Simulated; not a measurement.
## 1T-CrSeTe under ZrSi2P4, AC: dipole of the cell against applied field, fitted and tested on a withheld row

System: 1T-CrSeTe under ZrSi2P4, AC, 1 Te, 1 Cr, 1 Se, 4 P, 2 Si and 1 Zr in the cell. Cell as run: a = 3.545, b = 3.545, c = 33.303 Å, angles 90.0, 90.0, 120.0°, 10 atoms. From the study “Stack of 1T-CrSeTe under ZrSi2P4, shifted by two thirds of the diagonal in a perpendicular field”.

Method: plane-wave DFT, LDA+U, built-in PAW; response to a field along the normal, atoms held. The program's warnings: filled band counts differ across k points, stability check not made and vacuum below Fermi. There is no gap over 0.03 eV, with or without the field. Spin-orbit coupling is left out, which matters for the bands of elements this heavy. The outer anions sit over the metal atoms, one of several polytypes of such layers and not the lowest for every compound.

Computed values, one withheld:

```tsv
applied field (V/Å)	dipole of the cell (e·Å)
-0.2	?
-0.1	-0.1244
0	-0.0185
0.1	0.0874
0.2	0.1933
0.35	0.3523
```

What dipole of the cell should the row at applied field = -0.2 V/Å hold? Fit a suitable law to the other rows.

**Law.** In a weak field the induced dipole is proportional to the field, so the points should lie on a straight line whose intercept is the permanent dipole. In symbols, p = c0 + c1 F, with dipole of the cell in e·Å.

**Fit.** Least squares on 5 rows: the means are 0.11 for F and 0.09802 for the value; the sums about the means are Sxx = 0.122 and Sxy = 0.129234. So c1 = Sxy/Sxx = 1.0593 and c0 = 0.09802 − c1 × 0.11 = -0.018502.

```tsv
applied field (V/Å)	computed	fit	computed − fit
-0.1	-0.1244	-0.12443	0.00003
0	-0.0185	-0.01850	0.00000
0.1	0.0874	0.08743	-0.00003
0.2	0.1933	0.19336	-0.00006
0.35	0.3523	0.35225	0.00005
```

The slope, 1.06 e Å²/V, is the response of the cell; times 14.40 eV Å it is a polarisability volume α of 15.3 Å³. Over the cell's area of 10.89 Å², 4πα/A = 17.6 Å, which in a slab model is d (1 − 1/ε).

**Prediction.** At applied field = -0.2 V/Å the law predicts -0.23036 e·Å. The computed value is -0.2303 e·Å, within one unit of its last digit of the prediction. The row lies beyond the fitted rows, so this is an extrapolation. The miss is of the size of the rounding of the printed values.

Wall times in the study that this comes from, which may hold more runs than are used here (LDA+U, spin-polarised, ZrCrSi2TeP4Se, 10 atoms, k-mesh 18×18×1, cutoff 420 eV), all on 4 threads of Arm Neoverse V2, shared host:

| run | runs | wall time |
| --- | --- | --- |
| SCF, bands and DOS | 2 | 3.6 to 3.7 min each |
| SCF and bands | 4 | 3.1 to 3.2 min each |

[Logs are printed without paths, hosts, clocks, repeated set-up lines and the standing remarks that a program may print on its own settings, such as how far it seeks lower states.]

[Hosts, paths, dates, database ids (printed as entryN), source tags and the programs' standing remarks are cut or masked in the printed files.]

[Maps of the electrostatic potential energy from the program leave out the sawtooth potential of an applied field or a dipole correction, so their vacuum need not be flat; planar profiles and work functions include it.]
